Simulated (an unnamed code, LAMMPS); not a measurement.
# Glassy 60SiO2-7Al2O3-17Li2O-17SrO (mol %) (89 atoms): a short ab initio trajectory, part 2 of 3

How do the atoms of glassy 60SiO2-7Al2O3-17Li2O-17SrO (mol %) (89 atoms) move, and what local order do they keep?

unnamed code; Kohn-Sham DFT, PBEsol, PAW (set soft_2), plane waves.

The cell: 18 Si, 4 Al, 10 Li, 5 Sr and 52 O. The quench rate of 50 K/ps far exceeds what a furnace or splat quench reaches. The network of bonds at the start is that of the classical potential that made the cell. Only the Γ point is sampled, in a cell whose shortest periodic width is 10 Å.

So far. Step 3 (Dynamics at 900 K): Mean square displacement from the first frame to the last: Si 0.064 Å², Al 0.043 Å², Li 0.31 Å², Sr 0.12 Å², O 0.17 Å².

## (3) Dynamics at 900 K (continued)

Table of mean square displacement by time lag:

```tsv
time lag (fs)	Al (Å²)	Li (Å²)	O (Å²)	Si (Å²)	Sr (Å²)
1.0	6.3e-5	2.4e-4	1.4e-4	7.8e-5	2.1e-5
5.0	0.00154	0.00579	0.00326	0.00187	5.1e-4
9.0	0.00472	0.0178	0.00987	0.00559	0.00160
17.0	0.0143	0.0552	0.0288	0.0156	0.00535
21.0	0.0195	0.0771	0.0391	0.0203	0.00789
25.0	0.0245	0.0989	0.0492	0.0243	0.0108
29.0	0.0290	0.120	0.0591	0.0277	0.0140
34.0	0.0337	0.143	0.0711	0.0311	0.0184
42.0	0.0395	0.173	0.0894	0.0360	0.0260
46.0	0.0419	0.184	0.0977	0.0384	0.0301
50.0	0.0442	0.194	0.105	0.0408	0.0343
54.0	0.0465	0.202	0.112	0.0431	0.0385
58.0	0.0489	0.210	0.117	0.0453	0.0428
67.0	0.0547	0.225	0.129	0.0507	0.0527
71.0	0.0572	0.232	0.134	0.0533	0.0572
75.0	0.0596	0.238	0.140	0.0558	0.0618
79.0	0.0617	0.243	0.145	0.0582	0.0665
83.0	0.0636	0.248	0.150	0.0604	0.0713
91.0	0.0660	0.255	0.160	0.0646	0.0813
95.0	0.0667	0.258	0.164	0.0668	0.0864
100.0	0.0675	0.260	0.170	0.0696	0.0929
```

Over the second half of 200 fs the temperature averages 870 K with swings of 81 K r.m.s. From first frame to last Li has the largest mean square displacement, 0.31 Å² at the end; the farthest move is 1.19 Å. The run spans 0.20 ps, too short for its means to be equilibrium values.

## (4) Structure statistics late in the run

The g(r) is a mean over the second half; what follows it is taken at the last frame.

Density 2.88 g/cm³, 12.64 Å³ an atom.

Mean of 14 frames. g(r), total and by pair (bins of 0.2 Å):

```tsv
r (Å)	total	O-O	O-Si	O-Li	O-Sr	O-Al	Si-Si
1.50	0.72	0.00	3.04	0.02	0.00	0.06	0.00
1.70	2.70	0.00	9.38	1.36	0.00	5.72	0.00
1.90	0.79	0.00	0.24	3.65	0.00	4.82	0.00
2.10	0.25	0.00	0.01	1.68	0.24	0.17	0.00
2.30	0.29	0.09	0.00	1.01	1.57	0.18	0.00
2.50	0.84	1.56	0.00	0.59	2.19	0.05	0.00
2.70	1.41	3.22	0.00	0.44	2.06	0.04	0.00
2.90	0.97	1.64	0.10	0.48	1.14	0.21	1.30
3.10	1.04	1.05	0.32	0.72	1.08	0.51	3.86
3.30	1.01	0.88	0.83	0.90	0.62	0.74	1.29
3.50	0.97	0.83	1.14	0.77	0.58	0.96	0.18
3.70	1.02	0.73	1.52	0.98	0.80	1.19	0.26
3.90	1.04	0.74	1.65	1.16	0.55	1.49	0.69
4.10	1.20	0.76	1.87	1.55	1.09	1.81	0.94
4.30	1.08	0.76	1.57	1.54	0.82	1.45	1.31
4.50	0.96	0.81	1.01	1.14	1.01	1.20	1.43
4.70	0.99	0.99	0.81	1.02	1.23	1.11	1.51
4.90	1.00	1.33	0.69	0.73	1.19	0.79	1.25
5.10	0.97	1.34	0.74	0.69	1.13	0.62	0.97
```

Bonds by pair of elements; cutoffs follow the first minimum of g(r), held within bounds set by covalent radii, and pairs that aren't listed don't count as bonded:

```tsv
pair A-B	cutoff (Å)	bonds	mean length (Å)	spread (Å)	shortest (Å)	B about A	A about B
O-Si	2.16	72	1.66	0.069	1.50	1.39	4
O-Li	2.58	41	2.06	0.253	1.60	0.788	4.1
O-Sr	3.05	31	2.66	0.227	2.19	0.596	6.2
O-Al	2.19	16	1.8	0.067	1.67	0.308	4
```

The cutoffs for O-Li and O-Sr fall short of the minimum of g(r), so counts run low and odd coordinations can be artefacts.

How many atoms have how many bonded neighbours:

```tsv
element	mean	2	3	4	5	6	7	8
Al	4	0	0	4	0	0	0	0
Li	4.1	0	2	6	1	1	0	0
O	3.08	11	26	15	0	0	0	0
Si	4	0	0	18	0	0	0	0
Sr	6.2	0	0	0	2	1	1	1
```

Bond angles, per cent of each kind in bins of 5°:

```tsv
angle (°)	O-Si-O	O-Sr-O	O-Li-O	Li-O-Si	Si-O-Sr
50–55	0.0	2.4	0.0	0.0	0.0
55–60	0.0	4.8	0.0	0.0	0.0
60–65	0.0	10.7	3.0	0.0	0.0
65–70	0.0	3.6	4.5	0.0	0.0
70–75	0.0	2.4	4.5	2.1	0.0
75–80	0.0	7.1	3.0	2.1	0.0
80–85	0.0	10.7	7.5	4.2	3.1
85–90	0.9	1.2	4.5	10.4	0.0
90–95	2.8	5.9	7.5	4.2	15.6
95–100	5.6	3.6	11.9	4.2	15.6
100–105	18.5	5.9	6.0	6.2	6.2
105–110	27.8	8.3	4.5	6.2	6.2
110–115	19.4	1.2	4.5	4.2	9.4
115–120	15.7	3.6	11.9	18.8	6.2
120–125	7.4	3.6	7.5	12.5	3.1
125–130	1.8	3.6	0.0	10.4	12.5
130–135	0.0	3.6	4.5	4.2	12.5
135–140	0.0	1.2	6.0	0.0	3.1
140–145	0.0	4.8	1.5	0.0	0.0
145–150	0.0	1.2	4.5	2.1	3.1
150–155	0.0	3.6	0.0	0.0	3.1
155–160	0.0	3.6	1.5	4.2	0.0
160–165	0.0	2.4	1.5	4.2	0.0
165–170	0.0	0.0	0.0	0.0	0.0
170–175	0.0	1.2	0.0	0.0	0.0
```

Bond angles (no mean is given where the spread exceeds 20°):

```tsv
angle	count	mean (°)	spread (°)
O-Si-O	108	109	7.7
O-Sr-O	84	-	-
O-Li-O	67	-	-
Li-O-Si	48	-	-
Si-O-Sr	32	113	18.2
```

Oxygen atoms by the number of network formers (Si, P, Ge, B, Al, As, Ga) bound to them:

```tsv
network formers bound to O	O atoms	per cent
0	1	1.9
1	14	26.9
2	37	71.2
```

Network units: each former by its oxygen neighbours and how many of them bridge to another former:

```tsv
former	O neighbours	bridging O	atoms
Si	4	2	4
Si	4	3	6
Si	4	4	8
Al	4	4	4
```

Bond length by coordination (bonds to H left out):

```tsv
element	coordination	atoms	mean bond length (Å)
Li	3	2	2.10
Li	4	6	2.02
Li	5	1	2.09
Li	6	1	2.14
O	2	11	1.66
O	3	26	1.93
O	4	15	2.13
Sr	5	2	2.60
Sr	6	1	2.70
Sr	7	1	2.66
Sr	8	1	2.69
```

Rings of the network by King's shortest-path rule, up to 12 atoms, one path for each pair of neighbours; H, halogens, alkali and alkaline-earth atoms are left out, and the last column divides by all other atoms, bonded or not:

```tsv
ring size (atoms)	rings	per network atom
8	3	0.041
10	3	0.041
12	5	0.068
```

The O-Si-O angle averages 109° with a spread of 8°. 71 % of the oxygens bridge two formers (Si and Al) and 27 % are non-bridging; 2 % join none. The commonest Si unit has 4 oxygens, 4 of them shared with other formers (8 of 18 atoms). Rings of 12 atoms are the most common (45 % of those counted); sizes run from 8 to 12, where the search stops.

## (5) Single point at the last frame

The last frame is solved once more, with the analyses that the dynamics left out.

input.yaml reads:

```yaml
crystal:
  lattice:
    - [10.39961, 0.0, 0.0]
    - [0.0, 10.39961, 0.0]
    - [0.0, 0.0, 10.39961]
  atoms:
    - { symbol: Si, position: [0.39218, 0.02528, 0.25773] }
    - { symbol: Si, position: [0.37398, 0.03777, 0.95107] }
    - { symbol: Si, position: [0.26138, 0.96629, 0.53069] }
    - { symbol: Si, position: [0.53704, 0.35974, 0.04131] }
    - { symbol: Si, position: [0.54859, 0.89985, 0.59363] }
    - { symbol: Si, position: [0.39066, 0.73897, 0.24421] }
    - { symbol: Si, position: [0.29937, 0.74321, 0.96162] }
    - { symbol: Si, position: [0.8979, 0.05515, 0.34525] }
    - { symbol: Si, position: [0.63639, 0.19658, 0.36881] }
    - { symbol: Si, position: [0.05911, 0.1844, 0.59075] }
    - { symbol: Si, position: [0.06665, 0.53614, 0.16692] }
    - { symbol: Si, position: [0.64555, 0.6033, 0.19794] }
    - { symbol: Si, position: [0.25483, 0.39229, 0.52919] }
    - { symbol: Si, position: [0.92837, 0.65402, 0.61552] }
    - { symbol: Si, position: [0.76059, 0.83155, 0.03064] }
    - { symbol: Si, position: [0.05808, 0.80003, 0.10503] }
    - { symbol: Si, position: [0.2931, 0.354, 0.22824] }
    - { symbol: Si, position: [0.65228, 0.10564, 0.98081] }
    - { symbol: Al, position: [0.9284, 0.1161, 0.86044] }
    - { symbol: Al, position: [0.7761, 0.88497, 0.7413] }
    - { symbol: Al, position: [0.16007, 0.69203, 0.4696] }
    - { symbol: Al, position: [0.09815, 0.10435, 0.13837] }
    - { symbol: Li, position: [0.63455, 0.64408, 0.73237] }
    - { symbol: Li, position: [0.63178, 0.92701, 0.29677] }
    - { symbol: Li, position: [0.44528, 0.50176, 0.80458] }
    - { symbol: Li, position: [0.33646, 0.66502, 0.67467] }
    - { symbol: Li, position: [0.0877, 0.85914, 0.72877] }
    - { symbol: Li, position: [0.89714, 0.7163, 0.3125] }
    - { symbol: Li, position: [0.10756, 0.62725, 0.87208] }
    - { symbol: Li, position: [0.88534, 0.5195, 0.41413] }
    - { symbol: Li, position: [0.78249, 0.88361, 0.4713] }
    - { symbol: Li, position: [0.04651, 0.30244, 0.3444] }
    - { symbol: Sr, position: [0.47209, 0.20578, 0.7068] }
    - { symbol: Sr, position: [0.1944, 0.33153, 0.90128] }
    - { symbol: Sr, position: [0.84324, 0.32883, 0.10438] }
    - { symbol: Sr, position: [0.76616, 0.34821, 0.68361] }
    - { symbol: Sr, position: [0.56974, 0.51451, 0.47774] }
    - { symbol: O, position: [0.3973, 0.96942, 0.60024] }
    - { symbol: O, position: [0.61319, 0.25424, 0.51189] }
    - { symbol: O, position: [0.49748, 0.61881, 0.26162] }
    - { symbol: O, position: [0.63298, 0.97055, 0.70274] }
    - { symbol: O, position: [0.30149, 0.62582, 0.85272] }
    - { symbol: O, position: [0.28624, 0.73471, 0.36007] }
    - { symbol: O, position: [0.01243, 0.23787, 0.74147] }
    - { symbol: O, position: [0.51319, 0.74271, 0.62401] }
    - { symbol: O, position: [0.15545, 0.06634, 0.60313] }
    - { symbol: O, position: [0.52742, 0.06361, 0.90758] }
    - { symbol: O, position: [0.70065, 0.98491, 0.08077] }
    - { symbol: O, position: [0.66283, 0.76425, 0.14207] }
    - { symbol: O, position: [0.85707, 0.52222, 0.59318] }
    - { symbol: O, position: [0.82979, 0.78415, 0.62068] }
    - { symbol: O, position: [0.60287, 0.93539, 0.448] }
    - { symbol: O, position: [0.36391, 0.05062, 0.10307] }
    - { symbol: O, position: [0.73371, 0.07702, 0.33451] }
    - { symbol: O, position: [0.99399, 0.66084, 0.45929] }
    - { symbol: O, position: [0.49555, 0.13244, 0.30124] }
    - { symbol: O, position: [0.74298, 0.5917, 0.31576] }
    - { symbol: O, position: [0.42786, 0.35057, 0.15571] }
    - { symbol: O, position: [0.20885, 0.23036, 0.19848] }
    - { symbol: O, position: [0.94062, 0.14062, 0.49124] }
    - { symbol: O, position: [0.57816, 0.48545, 0.70085] }
    - { symbol: O, position: [0.29777, 0.14821, 0.89084] }
    - { symbol: O, position: [0.22878, 0.48662, 0.17168] }
    - { symbol: O, position: [0.6325, 0.48106, 0.09727] }
    - { symbol: O, position: [0.32716, 0.36776, 0.38834] }
    - { symbol: O, position: [0.45307, 0.88519, 0.26331] }
    - { symbol: O, position: [0.2324, 0.55919, 0.55092] }
    - { symbol: O, position: [0.33932, 0.88413, 0.9] }
    - { symbol: O, position: [0.03701, 0.16889, 0.98798] }
    - { symbol: O, position: [0.11974, 0.32303, 0.50762] }
    - { symbol: O, position: [0.64086, 0.23818, 0.07143] }
    - { symbol: O, position: [0.7696, 0.1685, 0.87338] }
    - { symbol: O, position: [0.14112, 0.76533, 0.9826] }
    - { symbol: O, position: [0.11693, 0.93553, 0.14575] }
    - { symbol: O, position: [0.91157, 0.82376, 0.06268] }
    - { symbol: O, position: [0.35155, 0.69859, 0.09801] }
    - { symbol: O, position: [0.48879, 0.37012, 0.90533] }
    - { symbol: O, position: [0.28186, 0.02848, 0.37386] }
    - { symbol: O, position: [0.31298, 0.35026, 0.66458] }
    - { symbol: O, position: [0.9727, 0.16079, 0.25059] }
    - { symbol: O, position: [0.98747, 0.43895, 0.26519] }
    - { symbol: O, position: [0.69559, 0.32193, 0.29858] }
    - { symbol: O, position: [0.72217, 0.79814, 0.88513] }
    - { symbol: O, position: [0.01311, 0.52391, 0.02483] }
    - { symbol: O, position: [0.04235, 0.68537, 0.20814] }
    - { symbol: O, position: [0.0145, 0.67288, 0.74067] }
    - { symbol: O, position: [0.19577, 0.83145, 0.57634] }
    - { symbol: O, position: [0.92258, 0.90849, 0.33875] }
    - { symbol: O, position: [0.90132, 0.95648, 0.81248] }
kpoints:
  mp_grid: { grid: [1, 1, 1] }
hamiltonian:
  xc: pbesol
scf:
  occupations: { method: gaussian, width: 0.05 }
output:
  forces: true
  stress: true
  populations: true
  dos:
    method: { smearing: { sigma: 0.1 } }
    de: 0.1
    projected: { site_lists: { Al: [Al], Li: [Li], O: [O], Si: [Si], Sr: [Sr] } }
  eigenvalues: true
  write_density: true
  write_potential: true
  volumetric_format: npy
  elf: true
```

Started as:

```console
$ dft run input.yaml --threads 4 --pin off --max-ram 8192MiB --backend cpu --events-out ev --progress --plain --runs-dir out
```

Numbers of over 12 decimals in the logs are rounded to 6 here.

What it wrote:

```text
[...]
Crystal: 89 atoms, lattice volume = 1124.737 Å³
Basis set: ecut = 420 eV, 21975 PW (Γ), exchange–correlation on 144×144×144 points (8 copies of the dense FFT grid, shifted against one another)
Bands: 327, of which v1, the nominal top of the filled ones, is band 238 counted from 1 (237 counted from 0)
Symmetry: 1 space group operations
[...]
k-points: 1
[...]
SCF iter   1: F=—  HF=-62040.895305 eV  |F-HF|=—  |Δ(HF+E_count)|=         —  Δρ=1.20e-2  dr2=1.33e0  ethr=1.77e-3  ⟨swp⟩=7.0  Hψ=1687  notcnv=0  defer=47
[...]
SCF iter  10: F=-62040.529222 eV  HF=-62040.529222 eV  |F-HF|=4.54e-8  |Δ(HF+E_count)|=   2.82e-7  Δρ=1.86e-6  dr2=4.65e-8  ethr=2.10e-11  ⟨swp⟩=20.0  Hψ=3006  notcnv=0
SCF 1 converged in 10 iterations: F = -62040.529222 eV  dr2 = 4.65e-8
[...]
SCF converged after 10 iterations
Free energy (F): -62040.529222 eV
[...]
Internal energy: -62040.529222 eV  (E = F + TS)
E sigma→0 (E₀):  -62040.529222 eV
Fermi energy:    6.404751 eV
[...]
--- Forces (eV/Å), atoms counted from 1 ---
  atom   1  Si     0.10820483     2.06063954     1.34638513
  atom   2  Si     0.79662908    -3.14277993    -0.08334851
  atom   3  Si    -0.33520425     0.75239621    -1.98015399
  atom   4  Si     0.90701969     0.45201318     5.51197213
  atom   5  Si    -2.07680790    -2.32639483    -2.57640183
  atom   6  Si     0.29784213    -0.84131817     1.67493181
  atom   7  Si    -0.89861821    -0.32176422    -2.52971194
  atom   8  Si    -1.15368540     3.76883353     0.61871516
  atom   9  Si    -0.99800690     1.60814419    -1.13840559
  atom  10  Si    -1.45294324     2.31835065    -0.48334450
  atom  11  Si     0.61455550    -3.56160995     0.66850194
  atom  12  Si    -1.00817795     1.67864597     0.20726700
  atom  13  Si     0.44431503     3.92888311     0.27658240
  atom  14  Si     0.30481236     1.63039710    -0.34519857
[...]
atom  88  O     -0.44065277    -1.11634774     0.67654021
  atom  89  O      2.66554504     2.23335466     0.11829481
  max |Σ_I F_I| component: 8.08e-5 eV/Å
--- Stress (GPa, compression-positive) ---
       -0.610981      -1.038272       1.745410
       -1.038271      -4.272203      -1.923865
        1.745408      -1.923870      -2.514957
  P = ⅓ Tr σ = -2.4660 GPa (-24.660 kbar)
--- Band table (eV) ---
[...]
--- Löwdin populations: 89 sites ---
  site symbol       q [e]
     0     Si      2.2961
     1     Si      2.3307
     2     Si      2.3147
[...]
88      O      6.8945
  spilling = 0.013027 (of n_electrons = 476.000000)
```

Run time: 18 s. Hardware: 4 threads of Arm Neoverse V2, shared host; peak memory 1.4 GiB; 66 s of CPU time.

The run gave:

```yaml
free_energy: -62040.5292 eV
free_energy_per_atom: -697.0846 eV/atom
scf_cycles: 10
pressure: -2.466 GPa
r_m_s_force_component: 1.256 eV/Å
longest_force: 5.604 eV/Å
fermi_energy: 6.405 eV
spacing_of_highest_filled_and_lowest_empty_level: 2.44 eV
spilling_of_the_projection: 0.01303
```

Length of the force by element:

```tsv
element	coordination	atoms	mean length of the force (eV/Å)	spread	least	most
Al	all	4	1.71	0.435	0.999	2.14
Li	all	10	0.748	0.502	0.221	2.10
O	all	52	1.82	0.948	0.214	5.27
Si	all	18	2.95	1.02	1.69	5.60
Sr	all	5	0.923	0.573	0.344	1.98
```

Löwdin charges by element (they lack the spilled electrons, 0.070 e an atom on average):

```tsv
element	coordination	atoms	mean charge (e)	spread	least	most
Al	all	4	1.24	0.0286	1.19	1.27
Li	all	10	0.781	0.0227	0.741	0.822
O	all	52	-0.865	0.106	-1.33	-0.750
Si	all	18	1.63	0.0533	1.54	1.74
Sr	all	5	1.80	0.016	1.78	1.82
```

States in the cell by windows of 1 eV, zero at the Fermi level; the larger projections on atomic orbitals stand beside the total:

```tsv
from (eV)	to (eV)	total	O p	Si p
-14	-12	0.0	0.0	0.0
-12	-11	9.8	6.4	0.5
-11	-10	6.9	4.7	0.6
-10	-9	14.2	10.1	1.8
-9	-8	19.9	14.7	3.0
-8	-7	27.7	21.3	3.4
-7	-6	40.5	33.1	3.1
-6	-5	53.5	47.2	2.2
-5	-4	54.8	50.5	1.4
-4	-3	58.3	55.1	0.9
-3	-2	16.3	15.4	0.2
-2	-1	10.0	9.3	0.1
-1	1	0.0	0.0	0.0
1	2	2.0	0.1	0.1
2	3	6.4	0.9	0.8
3	4	21.0	2.3	3.2
4	5	36.0	3.7	7.5
```

Between -26 and -14 eV lie 134 more states.

The stored curve holds about 446 of the 476 electrons; the rest, give or take the few that broadening carries across the Fermi level, lie in deeper levels below its range.

The levels nearest the highest filled one (over half full), pooled over k-points and spins:

```tsv
level less the highest filled one (eV)	occupation
-0.828	2
-0.639	2
-0.539	2
-0.286	2
-0.228	2
0	2
2.44	0
3.86	0
3.92	0
4.18	0
4.29	0
4.44	0
```

ELF in the ac plane at fractional y = 0.520, with atoms of Si and Li and Sr and O within 0.2 Å of it. It is the smooth field of the valence electrons, not physical close to the nuclei.

Ten even steps from '_' (0.01 × 1e-1) to '@' (9.52 × 1e-1), each cell a mean:
```
%%%%%%++..________________________..::::::..______::++##%%
##**++::______::----..______________________________::==**
::::..______..==++++--__________________________________..
____________::==++++::__==**..__..::::::..________________
____________..::----....@@@@--..++****++--..______________
......__________________==--..**%%%%##**==..______________
__..______________________..**%%%%%%%%##--____..----..____
__________......__________--##%%%%%%%%##::__::++####++--..
________--++**++--..______::==**####**==....++%%%%##%%**--
______..++%%%%%%##==..______..::::::::..__::**%%++==####==
______::**%%####%%**--____..==######**::__..**%%%%##%%**::
______..++##%%%%##++::____==%%%%++**%%##..__--**##**++::__
________::++****==::______==%%##..--%%##..____........____
__________::::..__________::##%%##%%%%==__....__--@@@@--__
____________________________::++##**--..--++++::::%%##::__
--::..____________________........____--**%%%%**..____..--
**++--..__......________..==++--..__..==##%%%%##::__::++**
####==::::==****==..____::++**==::....--++****++..__--**##
##++::::**%%%%%%%%==______::--::..::::::::----::____::++**
--....--%%%%##%%%%**..__________::++##**--....______..::--
==--::::**%%%%%%%%++__________..++%%%%%%**--..________::--
%%%%**--::++####**::__________--##%%##%%##++..______::++##
++##%%++....::::..____________--**%%%%%%##++..____..++%%%%
++**%%**::____________________..--++####**--______::**%%%%
```
Columns run along a (10.4 Å), rows up along c (10.4 Å). Atoms in or near the plane, at fractional coordinates: Si at (0.07, 0.17), Li at (0.45, 0.80), Li at (0.89, 0.41), Sr at (0.57, 0.48), O at (0.86, 0.59), O at (0.01, 0.02).

(Part 2 of 3 ends here.)

[Logs are printed without paths, hosts, clocks, repeated set-up lines and the standing remarks that a program may print on its own settings, such as how far it seeks lower states.]

[Hosts, paths, dates, database ids (printed as entryN), source tags and the programs' standing remarks are cut or masked in the printed files.]
